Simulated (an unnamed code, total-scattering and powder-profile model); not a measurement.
**The PDF of BeRu**

Space group P4/nmm (no. 129, origin choice 1), a = 2.7765 Å, c = 5.6456 Å.

```csv
site,atom,x,y,z
2c,Ru,1/2,0,0.1516
2c,Be,1/2,0,0.5936
```

A made-up structure: cell and coordinates come from a PBE relaxation of a made-up starting structure.

G(r) = 4πr[ρ(r) − ρ₀] is calculated in real space: each pair gives a Gaussian of variance (Ui + Uj)(1 − δ₂/r² + Qbroad²r²) and weight bi bj/⟨b⟩², damped by exp(−(Qdamp r)²/2) and cut at Qmax. Settings: X-ray weights (bi = Z), Uiso Ru 0.0034, Be 0.0078 Å², Qmax 16 Å⁻¹, Qdamp 0.03 Å⁻¹, Qbroad 0.01 Å⁻¹, δ₂ 1 Å², r up to 10.0 Å.

Predict G(r) up to 10 Å.

| maximum (Å) | G (Å⁻²) | heaviest pairs near it |
| --- | --- | --- |
| 2.67 | 13.1 | Ru–Ru 2.605 to 2.776 Å, 8 per Ru on average; Ru–Be 2.434 Å, 4 per Ru on average |
| 3.90 | 3.1 | Ru–Ru 3.926 Å, 4 per Ru on average |

Weights bi bj/⟨b⟩² an atom pair: Ru–Ru 3.36, Ru–Be 0.31, Be–Be 0.03.

Further pairs under 3.3 Å, not among the heaviest above: Be–Be 2.230 Å, 4 per Be; Ru–Be 2.495 Å, 1 per Ru; Be–Be 2.776 Å, 4 per Be; Ru–Be 3.150 Å, 1 per Ru.

Maxima of clear prominence from the shortest distance on, r in Å (G in Å⁻²): 2.67 (13.1), 3.90 (3.1), 4.69 (8.3), 6.23 (11.6), 6.84 (1.3), 7.20 (1.5), 8.35 (14.1), 8.83 (-1.1).

```csv
r (Å),G (Å⁻²)
0.90,-1.37
1.00,-1.02
1.20,-1.55
1.30,-1.82
1.40,-1.42
1.60,-2.08
1.70,-2.26
1.80,-1.80
2.00,-2.62
2.10,-2.60
2.20,-1.94
2.40,-0.34
2.50,4.72
2.60,11.23
2.70,12.81
2.90,0.59
3.00,-2.67
3.10,-3.20
3.30,-3.95
3.40,-3.32
3.50,-3.49
3.70,-3.28
3.80,0.84
3.90,3.09
4.10,-2.81
4.20,-2.52
4.30,-0.30
4.50,2.13
4.60,5.99
4.70,8.32
4.90,-2.48
5.00,-6.03
5.10,-5.47
5.30,-5.86
5.40,-4.71
5.50,-1.59
5.60,0.15
5.80,-0.16
5.90,1.72
6.00,4.56
6.20,11.30
6.30,9.86
6.40,1.68
6.60,-8.82
6.70,-3.39
6.80,1.03
7.00,-0.74
7.10,0.26
7.20,1.46
7.40,-2.67
7.50,-5.12
7.60,-6.21
7.80,-1.14
7.90,1.83
8.00,1.55
8.20,6.16
8.30,12.82
8.40,13.14
8.50,5.83
8.70,-2.55
8.80,-1.14
8.90,-1.49
9.10,-3.66
9.20,-5.09
9.30,-7.51
9.50,-5.51
9.60,-3.88
9.70,-4.25
9.90,4.68
10.00,9.32
```

Cost of the run (unnamed code, cell relaxation, PBE, BeRu, 4 atoms, k-mesh 11×11×4, cutoff 420 eV): 9.3 s of wall time on 4 threads of Arm Neoverse V2, shared host.

[Logs are printed without paths, hosts, clocks, repeated set-up lines and the standing remarks that a program may print on its own settings, such as how far it seeks lower states.]

[A formula made up here can match a known compound.]
